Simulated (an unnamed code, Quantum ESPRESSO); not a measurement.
# 2H-WSSe, 1 layer: the dipole at a withheld member of a series

**Set-up.** Quantum ESPRESSO 7.5, PBE, PseudoDojo fully relativistic norm-conserving. Cell and atoms are relaxed without a field with a D3(BJ) correction and then held. Sawtooth field with dipole correction, 17 Å of vacuum in the starting cell, Fermi-Dirac smearing of 0.002 Ry; bands along a path at each field. Spin-orbit coupling with fully relativistic files. The series steps the field along the normal.

```
field along the normal  dipole (e Å)
                 0 V/Å       −0.0353
               0.1 V/Å       −0.0086
               0.3 V/Å        0.0447
               0.4 V/Å        0.0714
```

**Question.** What is the dipole at 0.2 V/Å?

By hand: The rows at 0.1 V/Å and 0.3 V/Å give a slope of (0.0447 − (−0.0086))/(0.3 − (0.1)) = 0.2665, so a straight line gives 0.0181 e Å. A parabola through these and the row at 0 V/Å gives 0.0181 e Å.

What the calculation gave: 0.0180 e Å. The line misses by +0.0001 and the parabola by +0.0001 e Å. Both misses are under 5 % of the step from the nearer row.

**Limits.** Ions are held; semilocal gaps are too small; in strong fields empty levels can belong to the vacuum; one stacking. Members without a usable value, or on the other side of zero field or charge, are not listed.

Wall times in the study that this comes from, which may hold more runs than are used here (WSeS, 3 atoms), all on 4 MPI ranks of Arm Neoverse V1, shared host:

| program | run | level | k-mesh | cutoff | runs | wall time |
| --- | --- | --- | --- | --- | --- | --- |
| Quantum ESPRESSO's pw.x | SCF | PBE, spin-orbit | 6×6×1 | 78 Ry | 7 | 2.6 to 3.7 min each |
| Quantum ESPRESSO's pp.x | post-processing | PBE | – | – | 7 | 0.98 to 1 s each |
| Quantum ESPRESSO's pw.x | bands at fixed density | PBE, spin-orbit | – | 78 Ry | 7 | 3.2 to 3.5 min each |

Each time is that of one step. Some steps read the files of earlier runs, which need not all be listed here.

[Logs are printed without paths, hosts, clocks, repeated set-up lines and the standing remarks that a program may print on its own settings, such as how far it seeks lower states.]
